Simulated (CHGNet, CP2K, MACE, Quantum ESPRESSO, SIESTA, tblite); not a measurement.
# Counterpoise by hand: graphene on t-HfO2(111) (54 atoms), CP2K double zeta, PBE+D3(BJ)

The cell holds 54 atoms (24 O, 12 Hf and 18 C). Recipe: 1 layer(s) of graphene at its own lattice constant on a slab of t-HfO2(111) strained in the plane by up to 3.1 % to a common cell of 47 Å^2; gaps of 3.25 Å as starting values, 15 Å of vacuum, lowest layers held; not relaxed, displaced by a Gaussian of 0.01 Å. Lattice constants are starting values near those of PBE.

Calculated with CP2K 2026.2: PBE+D3(BJ); DZVP-MOLOPT-SR, GTH-PBE potentials, 600 Ry; k-points Γ. All runs use one cell and frozen positions; the face is 47.44 Å².

| run | free energy (eV) |
| --- | --- |
| whole cell | -29414.563 |
| lower part alone | -26627.023 |
| upper part alone | -2786.490 |
| lower part, with the upper part's basis functions | -26627.137 |
| upper part, with the lower part's basis functions | -2786.536 |

Task: Find the interaction energy per area with and without counterpoise, and the basis set superposition error of each part.

**Working.**

Uncorrected: -29414.563 − (-26627.023) − (-2786.490) = -1.050 eV, or -22.1 meV/Å².

The added functions change the lower part by -26627.137 − (-26627.023) = -0.114 eV and the upper part by -2786.536 − (-2786.490) = -0.046 eV, both downwards, as a larger basis should.

Counterpoise: -29414.563 − (-26627.137) − (-2786.536) = -0.890 eV, or -18.8 meV/Å².

A plane-wave run of the same three cells (Quantum ESPRESSO, PBE+D3(BJ); plane waves, SSSP efficiency, 60/480 Ry; k-points Γ), whose basis doesn't follow the atoms, gives -0.848 eV, or -17.9 meV/Å². The uncorrected value lies 4.3 meV/Å² from it and the corrected one 0.9, on the same side.

Limits: the two programs also differ in potentials, and the geometry isn't a DFT minimum.

Measured cost of runs, whether or not they are used above (PBE+D3(BJ), k-mesh 1×1×1), on shared hosts:

| program | run | formula | atoms | hardware | runs | wall time |
| --- | --- | --- | --- | --- | --- | --- |
| Quantum ESPRESSO's pw.x | SCF | Hf2C3O4 | 54 | 4 MPI ranks of Arm Neoverse V2 | 1 | 4.4 min |
| Quantum ESPRESSO's pw.x | SCF | HfO2 | 36 | 4 MPI ranks of Arm Neoverse V2 | 1 | 2.6 min |
| Quantum ESPRESSO's pw.x | SCF | C | 18 | 4 MPI ranks of Arm Neoverse V2 | 1 | 51 s |

[Hosts, paths, dates, database ids (printed as entryN), source tags and the programs' standing remarks are cut or masked in the printed files.]

[This study's Quantum ESPRESSO runs used version 7.5.]
